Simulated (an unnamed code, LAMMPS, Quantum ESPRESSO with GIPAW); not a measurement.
# NMR parameters of a model of aluminosilicate glass, Si4Al6Sr7O24, part 2 of 2

LAMMPS, the unnamed code and Quantum ESPRESSO with GIPAW; PBE.

So far. Step 3 (Electric field gradients): The largest coupling is 68.9 MHz, on Sr15 (Sr[8]).

### Step 6. Sites, surroundings and shifts

A spectrum shows classes of sites and no single atoms, so each atom is labelled by its neighbours.

To turn shieldings into shifts, lines fitted to measured solids are used. 29Si: δ = (307.6 − σ) / 1.246, zero at TMS, fitted to 11 measured sites in Al2Si2O5(OH)4, Al2SiO5, BaSiO3, Li2Si2O5, LiAlSi2O6, Mg3Si4O10(OH)2, Na2Si2O5, SiO2 and SrLi2SiO4 and others, with a scatter of 1.4 ppm (standard error over the points kept); 27Al: δ = (560.1 − σ) / 0.902, zero at aqueous Al3+, fitted to 7 measured sites in Al2O3, Al2PO4(OH)3, Al2SiO5, AlOOH, AlPO4 and Na2Al2B2O7, with a scatter of 4.0 ppm (standard error over the points kept). Those crystals were relaxed in atoms and cell by the unnamed code on the PAW set used for this model (soft_1). The σ that goes into the lines is σ_iso plus the shape term of a spherical sample, 8.2 ppm here. The silicon line rests on four-coordinate oxides alone. Of the shifts, some of 27Al (fitted from 12.6 to 70.3 ppm) lie beyond the fitted range, where the error can exceed the scatter.

The shieldings hold no macroscopic shape term. Neighbours count within bond cut-offs, each next neighbour once, also across a shared edge; Qn counts bridges to any network cation, and angles are those at anions between two network cations; modifiers count anions within a fixed reach (Li 2.6, Na and Ca 3.0, Sr 3.2, Ba 3.4, K 3.45 Å to O), and bonds to H stay out of an anion's mean; (×n) marks like atoms. Qn is a tetrahedron with n bridging anions; a number in brackets is a coordination number. C_Q is for 27Al, 17O and 87Sr.

```
atom       surroundings          further  mean bond (Å)  bridge angle (°)  σ_iso (ppm)  span (ppm)  δ_iso (ppm)  C_Q (MHz)   η_Q
 Si1                 Q3        next 3 Al          1.660               142        400.7        84.7        -81.2          -     -
 Si2                 Q3        next 3 Al          1.651               136        402.6        58.1        -82.8          -     -
 Si3                 Q2        next 2 Al          1.644               151        405.4        25.0        -85.1          -     -
 Si4                 Q3        next 3 Al          1.647               138        399.7        34.1        -80.4          -     -
 Al5              Al[4]  next 2 Al, 1 Si          1.799               136        484.7        33.4         74.5       8.28  0.60
 Al6              Al[4]  next 2 Al, 2 Si          1.802               153        504.0        56.4         53.1       8.91  0.58
 Al7              Al[4]  next 2 Al, 2 Si          1.802               138        494.0        37.5         64.2       6.85  0.78
 Al8              Al[4]        next 2 Si          1.763               147        483.1        36.7         76.2       6.83  0.58
 Al9              Al[4]  next 3 Al, 1 Si          1.767               135        477.7        37.6         82.2       5.60  0.81
Al10              Al[4]  next 1 Al, 3 Si          1.774               144        495.4        68.8         62.7      -9.63  0.35
Sr11              Sr[7]                -          2.581                 -         2801         136            -      -51.8  0.48
Sr12              Sr[8]                -          2.701                 -         2818         208            -      -64.2  0.95
Sr13              Sr[7]                -          2.676                 -         2799         276            -       58.8  0.02
Sr14              Sr[7]                -          2.693                 -         2820         114            -       63.7  0.44
Sr15              Sr[8]                -          2.716                 -         2845         279            -      -68.9  0.96
Sr16              Sr[6]                -          2.674                 -         2980          72            -     -14.08  0.91
Sr17              Sr[6]                -          2.584                 -         2819         284            -       43.3  0.78
 O18   bridging Al-O-Si        near 2 Sr          1.751               148        174.2           -            -      -4.97  0.35
 O19  non-bridging Si-O        near 3 Sr          1.643                 -         64.3           -            -      -2.73  0.51
 O20  non-bridging Al-O        near 3 Sr          1.766                 -         14.5           -            -       1.53  0.81
 O21   bridging Al-O-Si        near 1 Sr          1.708               142        158.9           -            -      -4.09  0.72
 O22   bridging Al-O-Si        near 1 Sr          1.690               152        187.8           -            -      -4.01  0.25
 O23   bridging Al-O-Si        near 2 Sr          1.743               149        171.9           -            -      -4.30  0.14
 O24   bridging Al-O-Al        near 2 Sr          1.773               152        172.0           -            -      -3.25  0.58
 O25  non-bridging Si-O        near 3 Sr          1.635                 -        108.5           -            -      -3.56  0.15
 O26   bridging Al-O-Si        near 2 Sr          1.717               154        191.4           -            -      -4.80  0.08
 O27   bridging Al-O-Al        near 2 Sr          1.756               135        158.7           -            -      -2.42  0.73
 O28  non-bridging Al-O        near 3 Sr          1.793                 -         -0.7           -            -      -2.37  0.51
 O29  non-bridging Si-O        near 2 Sr          1.630                 -         75.4           -            -      -2.60  0.54
 O30   bridging Al-O-Si        near 2 Sr          1.776               150        149.2           -            -      -4.46  0.15
 O31   bridging Al-O-Si        near 1 Sr          1.691               154        171.7           -            -      -4.26  0.37
 O32  non-bridging Al-O        near 3 Sr          1.750                 -         28.5           -            -      -0.62  0.47
 O33   bridging Al-O-Si        near 1 Sr          1.717               131        171.3           -            -      -4.47  0.21
 O34   bridging Al-O-Si        near 2 Sr          1.746               127        172.8           -            -      -4.27  0.25
 O35   bridging Al-O-Al        near 1 Sr          1.762               130        182.0           -            -      -2.26  0.78
 O36   bridging Al-O-Al        near 1 Sr          1.747               142        182.7           -            -      -2.90  0.37
 O37   bridging Al-O-Al        near 2 Sr          1.802               155        160.3           -            -      -4.07  0.13
 O38  non-bridging Si-O        near 3 Sr          1.626                 -         67.0           -            -      -2.82  0.29
 O39   bridging Al-O-Si        near 2 Sr          1.761               113        145.4           -            -      -3.14  0.76
 O40   bridging Al-O-Si        near 2 Sr          1.745               132        155.0           -            -      -3.87  0.35
 O41  non-bridging Si-O        near 3 Sr          1.626                 -        120.8           -            -      -3.12  0.46
```

Gathered by surroundings (P_Q = |C_Q| (1 + η²/3)^½):

```
nucleus       surroundings  atoms  scale  mean (ppm)     range (ppm)  mean P_Q (MHz)
   29Si                 Q3      3  δ_iso       -81.5  -82.8 to -80.4               -
   29Si                 Q2      1  δ_iso       -85.1               -               -
   27Al              Al[4]      6  δ_iso        68.8    53.1 to 82.2            8.15
    17O  non-bridging Al-O      3  σ_iso        14.1    -0.7 to 28.5            1.60
    17O  non-bridging Si-O      5  σ_iso        87.2   64.3 to 120.8            3.05
    17O   bridging Al-O-Si     11  σ_iso       168.1  145.4 to 191.4            4.34
    17O   bridging Al-O-Al      5  σ_iso       171.1  158.7 to 182.7            3.12
   87Sr              Sr[7]      3  σ_iso        2807    2799 to 2820           59.42
   87Sr              Sr[8]      2  σ_iso        2832    2818 to 2845           76.00
   87Sr              Sr[6]      2  σ_iso        2899    2819 to 2980           31.65
```

Simulated spectrum: 29Si MAS at 10 kHz, 16.4 T (138.8 MHz), lines broadened by 6 ppm; rigid lattice, with dipolar and J couplings left out.

δ (ppm), intensity and a bar:
```
     20.6       0.00 
     14.7       0.00 
      8.9       0.00 
      3.1       0.00 
     -2.8       0.00 
     -8.6       0.01 
    -14.4       0.00 
    -20.3       0.00 
    -26.1       0.00 
    -31.9       0.00 
    -37.7       0.00 
    -43.6       0.00 
    -49.4       0.00 
    -55.2       0.00 
    -61.1       0.01 
    -66.9       0.01 
    -72.7       0.03 #
    -78.6       0.52 ################
    -82.0       1.00 ##############################
    -84.4       0.80 ########################
    -90.2       0.08 ##
    -96.1       0.01 
   -101.9       0.01 
   -107.7       0.00 
   -113.5       0.00 
   -119.4       0.00 
   -125.2       0.00 
   -131.0       0.00 
   -136.9       0.00 
   -142.7       0.00 
   -148.5       0.00 
   -154.4       0.01 
   -160.2       0.00 
   -166.0       0.00 
   -171.8       0.00 
   -177.7       0.00 
   -183.0       0.00
```

Well-separated maxima, weaker and overlapping ones left out (ppm: height): -82.0: 1.00. Spinning sidebands lie 72 ppm apart.

Simulated spectrum: 27Al fast MAS, 14.1 T (156.6 MHz), central transition to second order, lines broadened by 6 ppm; rigid lattice, with dipolar and J couplings and satellite transitions left out.

δ (ppm), intensity and a bar:
```
    109.3       0.00 
    105.5       0.00 
    101.6       0.00 
     97.7       0.00 
     93.9       0.01 
     90.0       0.01 
     86.2       0.03 #
     82.3       0.14 ####
     78.4       0.34 ##########
     74.6       0.66 ####################
     71.0       0.83 #########################
     70.7       0.83 #########################
     66.9       0.78 #######################
     63.0       0.83 #########################
     59.1       0.87 ##########################
     55.3       0.87 ##########################
     51.4       0.99 ##############################
     50.5       1.00 ##############################
     47.6       0.91 ###########################
     43.7       0.66 ####################
     39.9       0.57 #################
     36.0       0.54 ################
     32.1       0.48 ##############
     28.3       0.42 #############
     24.4       0.32 ##########
     20.6       0.20 ######
     16.7       0.13 ####
     12.8       0.10 ###
      9.0       0.06 ##
      5.1       0.04 #
      1.3       0.02 
     -2.6       0.00 
     -6.5       0.00 
    -10.3       0.00 
    -14.2       0.00 
    -18.0       0.00 
    -21.9       0.00 
    -25.4       0.00
```

Well-separated maxima, weaker and overlapping ones left out (ppm: height): 71.0: 0.83, 50.5: 1.00.

### Step 7. What the settings change

One setting is changed on the same model to see how far the values hang on it.

Mean and r.m.s. change of σ_iso (ppm) by element against the run above.

```
run  Si mean  Si r.m.s.  Al mean  Al r.m.s.  O mean  O r.m.s.  Sr mean  Sr r.m.s.
LDA    -17.8       17.8    -15.2       15.2   -18.4      18.6    -57.6       57.7
```

### Step 8. A run with a fault

nmr.in reads:

```
&inputgipaw
  job = 'nmr'
  prefix = 'x'
  tmp_dir = './tmp/'
  restart_mode = 'from_scratch'
  verbosity = 'low'
  q_gipaw = 0.01
  spline_ps = .true.
  conv_threshold = 1.0d-04
  use_nmr_macroscopic_shape = .false.
  pawproj(1) = .true.
  pawproj(2) = .true.
  pawproj(3) = .true.
  pawproj(4) = .true.
/
```

On the command line:

```console
$ mpirun -np 4 gipaw.x -in nmr.in > nmr.out
```

Hardware: 4 MPI ranks of Arm Neoverse V1, shared host.

The run ends without an error, but the fault (a loose response threshold) moves σ_iso of Sr17 by -1382.8 ppm. Its numbers are not to be used.

### Step 9. Outcome

```
non-bridging anions per network cation : 0.80
29Si in Q3                             : 3 atoms, mean δ_iso -81.5 ppm
29Si in Q2                             : 1 atom, mean δ_iso -85.1 ppm
27Al, Al with 4 neighbours             : 6 atoms, mean δ_iso 68.8 ppm, mean P_Q 8.15 MHz
17O, non-bridging Al-O                 : 3 atoms, mean σ_iso 14.1 ppm, mean P_Q 1.60 MHz
17O, non-bridging Si-O                 : 5 atoms, mean σ_iso 87.2 ppm, mean P_Q 3.05 MHz
17O, bridging Al-O-Si                  : 11 atoms, mean σ_iso 168.1 ppm, mean P_Q 4.34 MHz
17O, bridging Al-O-Al                  : 5 atoms, mean σ_iso 171.1 ppm, mean P_Q 3.12 MHz
87Sr, Sr with 7 neighbours             : 3 atoms, mean σ_iso 2807 ppm, mean P_Q 59.42 MHz
87Sr, Sr with 8 neighbours             : 2 atoms, mean σ_iso 2832 ppm, mean P_Q 76.00 MHz
87Sr, Sr with 6 neighbours             : 2 atoms, mean σ_iso 2899 ppm, mean P_Q 31.65 MHz
```

In words: The 41 atoms fall into 10 classes of surroundings; 29Si covers δ_iso -85.1 to -80.4 ppm over Q3 and Q2. The mean 29Si shift doesn't fall clearly at every step from Q2 to Q3 here (+3.6 ppm per bridge), as the usual order would have it; the classes hold few atoms. Non-bridging oxygens have smaller couplings than bridging ones (mean P_Q 2.5 against 4.0 MHz), as their bonds to the modifiers are more ionic. The 87Sr classes overlap, and bond length explains only part of their spread (correlation with the shift (read from the shieldings) -0.22 over 7 atoms). The cell grew by 4.6 % in volume. With LDA the shieldings of Sr move most, by 57.7 ppm r.m.s. The shares of structural units belong to this one small cell, cooled at 20 K/ps, and are not those of a real glass; strain and the lack of motion tend to raise C_Q of tetrahedral and modifier sites. Non-bridging oxygen on aluminium is rare in real glasses unless modifiers are in large excess, and a fast quench makes more of it. In tests on four oxide crystals this set-up gave field gradients 4 to 9 % above those of a second PAW code at oxygen, and 6 % below at Al in corundum. Semilocal functionals place the empty d states of Sr too low, which deshields neighbouring O and F too much. The response used a single k-point, (¼, ¼, ¼). In tests on three oxide cells of about 25 atoms that left errors of 1 to 3.5 ppm on Si and Al, under 1 ppm on B, Li and H and 5 to 12 ppm on O (r.m.s., against a shifted 2×2×2 mesh); other nuclei were not tested. Spans missed by up to 10 ppm on Si and Al and by tens of ppm on O, so none are given for anions.

[Logs are printed without paths, hosts, clocks, repeated set-up lines and the standing remarks that a program may print on its own settings, such as how far it seeks lower states.]

[Hosts, paths, dates, database ids (printed as entryN), source tags and the programs' standing remarks are cut or masked in the printed files.]

[Where a shifted k mesh is named, it is that of the shielding runs; field gradients and relaxations by the unnamed code can have run on the unshifted mesh.]

[This study's Quantum ESPRESSO runs used a patched development version (8.0dev).]
